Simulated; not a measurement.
# BN (2H polytype, cell built by hand): band edges, effective masses and transport

Wanted: the gap, valleys, effective masses and constant-relaxation-time transport of BN (2H polytype, cell built by hand).

Program: an electronic-structure code. Level of theory: DFT r2SCAN, scalar-relativistic, plane waves, PAW; PAW set soft_1. Results are calculated unless marked as measured.

### Step 1. The starting structure

Symmetry: P6_3mc, No. 186, hexagonal system. Conventional cell: a = 2.550 Å, b = 2.550 Å, c = 4.164 Å, α = 90.00°, β = 90.00°, γ = 120.00°. B has 4 N at 1.56 Å nearest. Nearest to N lie 4 B at 1.56 Å. Farther neighbours and most contacts between anions are not listed.

Coordinates:

```
B N
1.0
     2.55000    0.00000    0.00000
    -1.27500    2.20837    0.00000
     0.00000    0.00000    4.16413
B N
2 2
Cartesian
  0.0000 1.4722 0.0000
  1.2750 0.7361 2.0821
  0.0000 1.4722 1.5615
  1.2750 0.7361 3.6436
```

### Step 2. A first look on a coarse mesh

A coarse mesh with broad smearing shows cheaply whether there is a gap and how far the cell is from rest. The later settings follow from it.

input.yaml reads:

```yaml
crystal:
  lattice:
    - [2.55, 0.0, 0.0]
    - [-1.275, 2.208365, 0.0]
    - [0.0, 0.0, 4.164133]
  atoms:
    - { symbol: B, position: [0.333333, 0.666667, 0.0] }
    - { symbol: B, position: [0.666667, 0.333333, 0.5] }
    - { symbol: "N", position: [0.333333, 0.666667, 0.375] }
    - { symbol: "N", position: [0.666667, 0.333333, 0.875] }
kpoints:
  mp_grid: { grid: [9, 9, 4] }
hamiltonian:
  xc: r2scan
  pseudopotentials: { kind: paw, paw: { folder: soft_1 } }
scf:
  occupations: { method: gaussian, width: 0.1 }
output:
  forces: true
  stress: true
  eigenvalues: true
basis:
  ecutwfc: 600.0
```

Launch:

```console
> dft run input.yaml --threads 4 --pin off --max-ram 9216MiB --backend cpu --events-out ev --progress --plain --runs-dir out
```

Numbers of over 12 decimals in the logs are rounded to 6 here.

Log:

```text
Warning: the atoms were moved onto the symmetric positions of the space group found under crystal.symmetry.tolerance 1.0e-5 (fractional; no operation is sought that the atoms, as they stand in a round, miss by more than twice it, and no atom is moved by as much as it), and the run uses the moved positions. Before a round's move an operation carried an atom to 2.55e-6 Å from where it should land, the largest such dist [...]
Engine: dft, x86_64-unknown-linux-gnu
Pseudopotentials: kind: paw
Pseudopotential: B, paw, valence charge 3, recommended cutoff 500 eV (meta_gga), soft_1/B.paw
Pseudopotential: N, paw, valence charge 5, recommended cutoff 500 eV (meta_gga), soft_1/N.paw
Functional definition: r2SCAN
  parameter k0 = 0.174
  parameter k1 = 0.065
  parameter a1 = 4.9479
  exchange = r2scan_x(k0 = k0, k1 = k1, a1 = a1)
  correlation = r2scan_c
Crystal: 4 atoms, lattice volume = 23.450 Å³
Basis set: ecut = 600 eV, 785 PW (Γ), exchange–correlation on 96×96×144 points (64 copies of the dense FFT grid, shifted against one another)
Bands: 12, of which v1, the nominal top of the filled ones, is band 8 counted from 1 (7 counted from 0)
Symmetry: 12 space group operations
Space group: P63mc (ITA 186), of the structure as read, at distance tolerance 2.9e-5 Å
k-points: 36 of 324 (time reversal used)
Non-local potential: B, projectors of the file, l = 0: 2, l = 1: 2, l = 2: 1
Non-local potential: N, projectors of the file, l = 0: 2, l = 1: 2, l = 2: 1
PAW form: soft (Blöchl's): semilocal exchange-correlation on the pseudo side does not see the compensation charge
PAW frozen core: B, regenerated for the run's functional (the file was generated under x = pbe(κ = 0.804, μ = 0.219515), c = pbe(β = 0.066725))
PAW frozen core: N, regenerated for the run's functional (the file was generated under x = pbe(κ = 0.804, μ = 0.219515), c = pbe(β = 0.066725))
PAW one-centre angular grid: B, 302 points (default); XC on 223 of its mesh's 2233 points in the sphere
PAW one-centre angular grid: N, 302 points (default); XC on 160 Gauss nodes
Initial density: superposition of atomic densities (chi_scale 0.1, normalization cell, long waves kept (reshape's long-wave potential 0.00 eV rms))
Initial wavefunctions: pseudopotential atomic-orbital guess
Functional: x = r2scan, c = r2scan; τ floored in thin density (d = 2e-4 eV/Å³)
SCF iter   1: F=—  HF=-1088.460776 eV  |F-HF|=—  |Δ(HF+E_count)|=         —  Δρ=1.47e-1  dr2=4.08e0  dr2_τ=9.96e-1  ethr=3.10e-3  ⟨swp⟩=5.2  Hψ=2296  notcnv=0
preconditioner: auto → none  [insulator: Δε(μ)=7.020 eV  Ē_g=19.381 eV  σ=0.100 eV  W_gap=1.00  n_scr=2 (ndim 8)  ℏωp=30.7 eV  f_vac=0.000  D(μ)=0.00/eV (n_scr^D=0)  ε∞_Penn≈3.5]
SCF iter   2: F=—  HF=-1087.866327 eV  |F-HF|=—  |Δ(HF+E_count)|=   5.94e-1  Δρ=6.13e-2  dr2=4.35e-1  dr2_τ=1.17e-1  ethr=3.10e-3  ⟨swp⟩=2.9  Hψ=1248  notcnv=0
SCF iter   3: F=—  HF=-1087.923265 eV  |F-HF|=—  |Δ(HF+E_count)|=   5.69e-2  Δρ=2.52e-2  dr2=7.86e-2  dr2_τ=5.68e-3  ethr=2.72e-3  ⟨swp⟩=3.0  Hψ=794  notcnv=0
SCF iter   4: F=—  HF=-1087.936433 eV  |F-HF|=—  |Δ(HF+E_count)|=   1.32e-2  Δρ=1.89e-3  dr2=3.28e-4  dr2_τ=5.42e-5  ethr=4.91e-4  ⟨swp⟩=3.0  Hψ=864  notcnv=0
SCF iter   5: F=—  HF=-1087.936646 eV  |F-HF|=—  |Δ(HF+E_count)|=   2.13e-4  Δρ=2.61e-4  dr2=6.69e-6  dr2_τ=6.66e-7  ethr=2.05e-6  ⟨swp⟩=2.5  Hψ=738  notcnv=0
SCF iter   6: F=—  HF=-1087.936652 eV  |F-HF|=—  |Δ(HF+E_count)|=   6.47e-6  Δρ=2.33e-5  dr2=5.18e-8  dr2_τ=5.20e-9  ethr=6.25e-10  ⟨swp⟩=4.7  Hψ=2653  notcnv=0
SCF iter   7: F=-1087.936652 eV  HF=-1087.936652 eV  |F-HF|=1.78e-10  |Δ(HF+E_count)|=   6.51e-8  Δρ=1.88e-6  dr2=4.86e-10  dr2_τ=5.02e-11  ethr=3.24e-10  ⟨swp⟩=2.0  Hψ=1585  notcnv=0
SCF 1 converged in 7 iterations: F = -1087.936652 eV  dr2 = 4.86e-10
  greatest PAW one-centre occupation: 0.801 electrons in one spin orbital (limit 2), on the N atom at site 3 (counted from 0), in its partial waves of l = 0
SCF converged after 7 iterations
Free energy (F): -1087.936652 eV
Harris-Foulkes:  -1087.936652 eV  (|F-HF|=1.78e-10)
Internal energy: -1087.936652 eV  (E = F + TS)
E sigma→0 (E₀):  -1087.936652 eV
Fermi energy:    14.167670 eV
--- Per-component energies (eV) ---
  E_band       = 45.039206
  E_kinetic    = 369.006688
  E_local      = -318.382214  (includes V_loc(G=0)·N_el)
  E_nonlocal   = 83.277787
  E_hartree    = 99.711170
  E_xc         = -184.164565
  E_vxc        = -253.548137  (∫ρ·V_xc dr)
  E_paw        = -419.730182  (= ΣΔE_a)
  E_vpaw       = -48.561607  (= ΣTr[D̂ρ^β])
  E_aug_tail   = 0.000044  (compensation charges beyond the density's cutoff)
  E_vtau       = 13.824333  (kinetic-family band-sum trace: ∫τ·v_τ [+ j·A + Jᵃ·Aᵃ] dr)
  E_ewald      = -717.559367
  E_core_change = -0.096014  (= ΣΔE_core)
  E_smearing   = -0.000000  (= −TS)
  E_closure    = 0.000000  (closes the sum)
  Σ components = -1087.936652   (vs F -1087.936652, Δ=0.00e0)
--- Forces (eV/Å), atoms counted from 1 ---
  atom   1  B     -0.00000000     0.00000000     0.03697905
  atom   2  B     -0.00000000    -0.00000000     0.03697905
  atom   3  N      0.00000000    -0.00000000    -0.03700574
  atom   4  N      0.00000000     0.00000000    -0.03700574
  max |Σ_I F_I| component: 5.34e-5 eV/Å
--- Stress (GPa, compression-positive) ---
       -2.301654       0.000000      -0.000000
        0.000000      -2.301654      -0.000000
       -0.000000      -0.000000      10.772423
  P = ⅓ Tr σ = 2.0564 GPa (20.564 kbar)
--- Band table (eV; the first three rows and the last of 36) ---
  k-point 0: bands = [... 4 lower, 8.9463, 11.0567, 11.2619, 11.2619, 20.2840, 20.2840, 21.0514, 21.2717]
  k-point 1: bands = [... 4 lower, 9.2298, 9.2298, 10.8506, 10.8506, 20.7439, 20.7439, 21.2962, 21.3925]
  k-point 2: bands = [... 4 lower, 9.9790, 9.9790, 9.9790, 9.9790, 21.3803, 21.3803, 21.9369, 21.9369]
  k-point 35: bands = [... 4 lower, 3.2722, 3.2722, 8.1841, 8.1841, 21.5275, 21.5275, 22.4099, 22.4099]
```

The job ended after 2.4 s (4 threads of AMD EPYC (Zen 3), shared host; peak memory 0.41 GiB).

In the SCF lines HF is the Harris–Foulkes energy and dr2 the Hartree energy of the density residual, in eV; the loop may stop once dr2 is under the threshold and the program's other checks hold. Hψ counts applications of the Hamiltonian.

A gap read on the k-mesh alone can miss the band edges.

Numbers from this step:

```
free energy                         : -1087.9367 eV
pressure                            : 2.056 GPa
energy per atom                     : -271.9842 eV
volume per atom                     : 5.862 Å³/atom
VBM k                               : 0, 0, 0
CBM k                               : 0.3333, 0.3333, 0
gap on the ground-state mesh        : 5.812 eV
direct gap on the ground-state mesh : 8.955 eV
```

The cell starts compressed (2.1 GPa), and the mesh shows a gap of 5.81 eV.

### Step 3. Relaxing the structure

Band edges move by tens of meV for each per cent of volume, so cell and ions are relaxed before anything is read from the bands.

input.yaml, the sections that differ from step 2:

```yaml
kpoints:
  mp_grid: { grid: [9, 9, 6] }
scf:
  occupations: { method: gaussian, width: 0.02 }
output:
  forces: true
  stress: true
  eigenvalues: true
  write_density: true
  write_potential: true
  elf: true
  volumetric_format: npy
relax:
  adjacent_minimum: "off"
  f_tol: 0.005
  max_steps: 80
  cell: { stress_tol: 0.05 }
# crystal, hamiltonian, basis: as in step 2
```

Log:

```text
[...]
Crystal: 4 atoms, lattice volume = 23.450 Å³
Basis set: ecut = 600 eV, 785 PW (Γ), exchange–correlation on 96×96×144 points (64 copies of the dense FFT grid, shifted against one another)
Bands: 12, of which v1, the nominal top of the filled ones, is band 8 counted from 1 (7 counted from 0)
Symmetry: 12 space group operations
[...]
k-points: 48 of 486 (time reversal used)
[...]
SCF iter   1: F=—  HF=-1088.460704 eV  |F-HF|=—  |Δ(HF+E_count)|=         —  Δρ=1.47e-1  dr2=4.08e0  dr2_τ=9.96e-1  ethr=3.10e-3  ⟨swp⟩=5.0  Hψ=3223  notcnv=0
[...]
SCF iter   7: F=-1087.936592 eV  HF=-1087.936592 eV  |F-HF|=2.13e-10  |Δ(HF+E_count)|=   6.94e-8  Δρ=2.05e-6  dr2=5.62e-10  dr2_τ=5.77e-11  ethr=3.42e-10  ⟨swp⟩=5.3  Hψ=3204  notcnv=0
SCF 1 converged in 7 iterations: F = -1087.936592 eV  dr2 = 5.62e-10
[...]
relax step   1: F+E_penalty+E_count = -1087.93659208 eV  Δ(F+E_penalty+E_count) = +0.000e0 eV  max|allowed force component| = 3.753e-2 eV/Å  Δτ_max = 0.0000 Å  P = +2.056 GPa  Ω = 23.450 Å³  (7 SCF iters, dr2 threshold 1.00e-7 eV, accepted)
Crystal: 4 atoms, lattice volume = 23.514 Å³
[...]
iter 1 solved again at ethr=5.36e-6 eV; its pass at ethr=3.10e-3 eV (dr2=8.58e-4 eV) is discarded
[...]
SCF iter   4: F=-1087.943632 eV  HF=-1087.943632 eV  |F-HF|=3.59e-7  |Δ(HF+E_count)|=   5.36e-7  Δρ=7.47e-5  dr2=3.08e-7  dr2_τ=4.46e-8  ethr=2.50e-9  ⟨swp⟩=7.3  Hψ=3971  notcnv=0
SCF 2 converged in 4 iterations: F = -1087.943632 eV  dr2 = 3.08e-7
relax step   2: F+E_penalty+E_count = -1087.94363190 eV  Δ(F+E_penalty+E_count) = -7.040e-3 eV  max|allowed force component| = 1.933e-1 eV/Å  Δτ_max = 0.0048 Å  P = +0.755 GPa  Ω = 23.514 Å³  energy of the carried Pulay correction = -3.501e-5 eV  (4 SCF iters, dr2 threshold 4.00e-7 eV, accepted)
Crystal: 4 atoms, lattice volume = 23.532 Å³
[...]
SCF iter   3: F=-1087.944915 eV  HF=-1087.944915 eV  |F-HF|=5.36e-8  |Δ(HF+E_count)|=   3.49e-7  Δρ=2.94e-5  dr2=4.80e-8  dr2_τ=1.03e-8  ethr=2.50e-9  ⟨swp⟩=6.4  Hψ=3662  notcnv=0
SCF 3 converged in 3 iterations: F = -1087.944915 eV  dr2 = 4.80e-8
relax step   3: F+E_penalty+E_count = -1087.94491455 eV  Δ(F+E_penalty+E_count) = -1.283e-3 eV  max|allowed force component| = 1.025e-1 eV/Å  Δτ_max = 0.0019 Å  P = +0.507 GPa  Ω = 23.532 Å³  energy of the carried Pulay correction = -4.473e-5 eV  (3 SCF iters, dr2 threshold 4.00e-7 eV, accepted)
[...]
relax step   4: F+E_penalty+E_count = -1087.94547246 eV  Δ(F+E_penalty+E_count) = -5.579e-4 eV  max|allowed force component| = 9.777e-4 eV/Å  Δτ_max = 0.0021 Å  P = -0.011 GPa  Ω = 23.565 Å³  energy of the carried Pulay correction = -6.256e-5 eV  (4 SCF iters, dr2 threshold 4.00e-7 eV, accepted)
[...]
SCF iter   4: F=-1087.945538 eV  HF=-1087.945538 eV  |F-HF|=2.36e-11  |Δ(HF+E_count)|=   2.20e-8  Δρ=4.60e-7  dr2=1.40e-11  dr2_τ=5.32e-12  ethr=1.00e-12  ⟨swp⟩=4.8  Hψ=2940  notcnv=0
SCF 5 converged in 4 iterations: F = -1087.945538 eV  dr2 = 1.40e-11
[...]
relax step   5: F+E_penalty+E_count = -1087.94553844 eV  Δ(F+E_penalty+E_count) = -6.598e-5 eV  max|allowed force component| = 1.032e-3 eV/Å  Δτ_max = 0.0000 Å  P = -0.009 GPa  Ω = 23.565 Å³  stress off target by 1.63e-2 GPa  SCF on the basis re-selected at this cell (its energy is not comparable with the rows above)  (4 SCF iters)
basis re-selected at this cell: Δ(F+E_penalty+E_count) = -6.598e-5 eV, ΔP = +0.002 GPa vs the last step (what re-selecting the basis moved, of the pressure what is left beyond the Pulay correction that the steps carried, after the strain that the cell walked since its last selection, with what the two solves' SCF thresholds leave and, on support functions, any second-order correction that the steps lacked; it is no m [...]
SCF converged after 4 iterations
Free energy (F): -1087.945538 eV
[...]
Internal energy: -1087.945538 eV  (E = F + TS)
E sigma→0 (E₀):  -1087.945538 eV
Fermi energy:    14.071520 eV
[...]
--- Forces (eV/Å), atoms counted from 1 ---
  atom   1  B     -0.00000000     0.00000000    -0.00104459
  atom   2  B      0.00000000    -0.00000000    -0.00104459
  atom   3  N      0.00000000    -0.00000000     0.00101896
  atom   4  N     -0.00000000     0.00000000     0.00101896
  max |Σ_I F_I| component: 5.13e-5 eV/Å
--- Stress (GPa, compression-positive) ---
       -0.016342       0.000000      -0.000000
        0.000000      -0.016342       0.000000
       -0.000000       0.000000       0.004392
  P = ⅓ Tr σ = -0.0094 GPa (-0.094 kbar)
--- Band table (eV; the first three rows and the last of 48) ---
  k-point 0: bands = [... 4 lower, 8.9902, 10.9289, 11.1997, 11.1997, 20.3088, 20.3088, 20.5315, 21.4033]
  k-point 1: bands = [... 4 lower, 9.1129, 9.9888, 11.0171, 11.0171, 20.5136, 20.5136, 20.9439, 21.4089]
  k-point 2: bands = [... 4 lower, 9.4623, 9.4623, 10.5514, 10.5514, 21.0853, 21.0853, 21.3771, 21.4273]
  k-point 47: bands = [... 4 lower, 3.2131, 3.2131, 8.0450, 8.0450, 21.2402, 21.2402, 22.1675, 22.1675]
--- Relaxed structure (4 steps of the walk, 4 accepted, 1 SCFs on fresh bases) ---
  F+E_penalty+E_count = -1087.94553844 eV   max|allowed force component| = 1.032e-3 eV/Å   (the final SCF, on the basis selected at the relaxed cell)
  cell:  # Å, volume = 23.5651 Å³
    - [2.543300, 0, 0]
    - [-1.271650, 2.202563, 3.104761527971399e-19]
    - [0, 5.854394803740838e-19, 4.206713]
  atoms:
    - { symbol: B, position: [0.333333, 0.666667, 0.000201485] }
    - { symbol: B, position: [0.666667, 0.333333, 0.500201] }
    - { symbol: N, position: [0.333333, 0.666667, 0.374799] }
    - { symbol: N, position: [0.666667, 0.333333, 0.874799] }
```

Wall time 12 s (4 threads); peak memory 0.46 GiB; 40 s of CPU time.

Relaxation path:

| step | energy less that of the first step (eV) | largest force component (eV/Å) | pressure (GPa) | volume (Å³) |
| --- | --- | --- | --- | --- |
| 1 | 0.0000 | 0.0375 | 2.06 | 23.45 |
| 2 | -0.0070 | 0.1933 | 0.76 | 23.51 |
| 3 | -0.0083 | 0.1025 | 0.51 | 23.53 |
| 4 | -0.0089 | 0.0010 | -0.01 | 23.57 |
| 5* | -0.0089 | 0.0010 | -0.01 | 23.57 |

Relaxation steps marked * repeat the geometry before them on a plane-wave basis chosen anew for their cell, so energy and pressure can jump there.

The run keeps the 12 symmetry operations that it works with, so distortions that break them were not tested.

| conventional cell, symmetrised | before | after | change |
| --- | --- | --- | --- |
| a (Å) | 2.550 | 2.543 | -0.3 % |
| b (Å) | 2.550 | 2.543 | -0.3 % |
| c (Å) | 4.164 | 4.207 | +1.0 % |
| volume (Å³/atom) | 5.86 | 5.89 | +0.5 % |

The relaxed structure:

```cif
data_structure
_symmetry_space_group_name_H-M 'P 1'
_symmetry_Int_Tables_number 1
_cell_length_a 2.5433
_cell_length_b 2.5433
_cell_length_c 4.2067
_cell_angle_alpha 90.000
_cell_angle_beta 90.000
_cell_angle_gamma 120.000
_cell_volume 23.57
loop_
_atom_site_label
_atom_site_type_symbol
_atom_site_fract_x
_atom_site_fract_y
_atom_site_fract_z
_atom_site_occupancy
B1 B 0.33333 0.66667 0.00020 1
B2 B 0.66667 0.33333 0.50020 1
N3 N 0.33333 0.66667 0.37480 1
N4 N 0.66667 0.33333 0.87480 1
```

Numbers from this step:

- free energy: -1087.9455 eV
- pressure: -0.009431 GPa
- energy per atom: -271.9864 eV
- volume per atom: 5.891 Å³/atom
- gap on the ground-state mesh: 5.744 eV
- direct gap on the ground-state mesh: 8.991 eV

Valence density in the ac plane at fractional y = 0.333, with atoms of B and N within 0.2 Å of it. It is the smooth field of the valence electrons, not physical close to the nuclei.

Values in e/Å³, 22 rows by 13 columns:
```
0.8 0.6 0.5 0.5 0.7 1.1 1.8 2.6 3.1 3.2 2.9 2.0 1.3
0.9 0.6 0.5 0.5 0.7 1.2 2.2 3.3 3.5 3.5 3.5 2.6 1.5
0.8 0.5 0.4 0.4 0.7 1.2 2.2 3.3 3.4 3.4 3.4 2.6 1.4
0.6 0.4 0.3 0.3 0.5 0.9 1.8 2.9 3.5 3.5 3.2 2.2 1.2
0.4 0.3 0.2 0.2 0.4 0.7 1.2 2.1 2.9 3.0 2.4 1.5 0.8
0.3 0.2 0.1 0.2 0.3 0.5 0.8 1.4 1.8 1.9 1.5 1.0 0.6
0.3 0.2 0.1 0.1 0.2 0.4 0.6 1.0 1.3 1.3 1.1 0.7 0.4
0.3 0.2 0.2 0.2 0.2 0.3 0.5 0.8 1.0 1.0 0.9 0.6 0.4
0.3 0.3 0.2 0.2 0.3 0.4 0.5 0.7 0.8 0.8 0.7 0.6 0.4
0.5 0.4 0.4 0.4 0.4 0.5 0.6 0.6 0.5 0.5 0.6 0.6 0.5
0.6 0.6 0.6 0.6 0.6 0.7 0.7 0.6 0.4 0.3 0.6 0.7 0.7
0.8 0.8 0.8 0.8 0.8 0.8 0.8 0.7 0.5 0.5 0.6 0.8 0.8
0.9 0.9 1.0 1.0 0.9 0.9 0.8 0.7 0.6 0.6 0.7 0.8 0.8
0.8 0.9 1.0 1.0 0.9 0.8 0.7 0.6 0.5 0.5 0.5 0.6 0.7
0.6 0.7 0.8 0.8 0.7 0.6 0.5 0.4 0.4 0.3 0.4 0.4 0.5
0.4 0.5 0.6 0.6 0.5 0.4 0.3 0.3 0.2 0.2 0.2 0.3 0.4
0.3 0.4 0.4 0.4 0.4 0.3 0.2 0.2 0.2 0.1 0.2 0.2 0.2
0.3 0.3 0.3 0.3 0.3 0.2 0.2 0.2 0.2 0.1 0.2 0.2 0.2
0.3 0.3 0.3 0.3 0.3 0.2 0.2 0.2 0.2 0.2 0.2 0.2 0.2
0.3 0.3 0.3 0.3 0.3 0.3 0.4 0.4 0.4 0.4 0.4 0.4 0.3
0.5 0.4 0.4 0.4 0.4 0.5 0.7 0.8 0.9 0.9 0.8 0.7 0.6
0.6 0.5 0.4 0.5 0.6 0.8 1.1 1.6 1.9 2.0 1.7 1.3 0.9
```
Columns run along a (2.5 Å), rows up along c (4.2 Å). Atoms in or near the plane, at fractional coordinates: B at (0.67, 0.50), N at (0.67, 0.87).

ELF in the ac plane at fractional y = 0.333, with atoms of B and N within 0.2 Å of it. It is the smooth field of the valence electrons, not physical close to the nuclei.

Ten even steps from '_' (0.00) to '@' (0.92):
```
%%++--==##@@@@##++==##%%@@
%%++--==##@@%%++::..==%%@@
##==::--##%%%%==..__--##%%
**--..::++##%%**----++##%%
++::....==##%%%%%%%%%%%%##
--..____::++%%@@@@@@@@%%**
::______..==##@@@@@@@@%%++
....____..--++##@@@@%%**--
::::::::::----------------
++++==++++++--..______::==
####**######==..______--**
%%%%####%%%%**::____..++%%
%%%%####%%%%##==....::**%%
############**==::::--**##
************++--::::::==++
++******++==--........::--
--++++++==::..________..::
::--====::..____________..
..::--::::................
::::::::::----==========--
++--::::==**############**
##==::--**%%%%%%####%%%%%%
```
Columns run along a (2.5 Å), rows up along c (4.2 Å). Atoms in or near the plane, at fractional coordinates: B at (0.67, 0.50), N at (0.67, 0.87).

Electrostatic potential energy in the ac plane at fractional y = 0.333, with atoms of B and N within 0.2 Å of it. With pseudopotentials it is smooth inside the atoms' cores, unlike the true potential.

Ten even steps from '_' (-36 eV) to '@' (13 eV):
```
%%%%####%%%%++::____..==##
%%%%%%%%%%##--________::**
@@@@@@@@@@##--________::**
@@@@@@@@@@%%==..______--##
@@@@@@@@@@@@**--::..--++%%
@@@@@@@@@@@@%%##++++**%%@@
@@@@@@@@@@@@@@%%####%%%%@@
@@@@@@@@@@@@%%**====++##%%
@@@@@@@@@@%%**--....::++##
%%@@@@@@@@##==..______::**
%%@@@@@@%%##--......__::**
%%%%%%%%%%##==..____..--**
%%%%##%%%%%%**--....::++##
@@%%####%%%%%%**====++##%%
@@%%%%%%@@@@@@%%%%%%%%@@@@
@@@@@@@@@@@@@@@@@@@@@@@@@@
@@@@@@@@@@@@@@@@@@@@@@@@@@
@@@@@@@@@@@@@@@@@@@@@@@@@@
@@@@@@@@@@@@@@@@@@@@@@@@@@
@@%%%%%%%%@@@@@@@@@@@@@@@@
%%%%####%%@@@@%%####%%@@@@
%%######%%%%##++----==##%%
```
Columns run along a (2.5 Å; values clipped at the 3rd and 97th percentile), rows up along c (4.2 Å). Atoms in or near the plane, at fractional coordinates: B at (0.67, 0.50), N at (0.67, 0.87).

(Part 1 of 3 ends here.)

[Launcher and loader lines and one remark on files are left out of these logs.]

[Logs are printed without paths, hosts, clocks, repeated set-up lines and the standing remarks that a program may print on its own settings, such as how far it seeks lower states.]

[Hosts, paths, dates, database ids (printed as entryN), source tags and the programs' standing remarks are cut or masked in the printed files.]
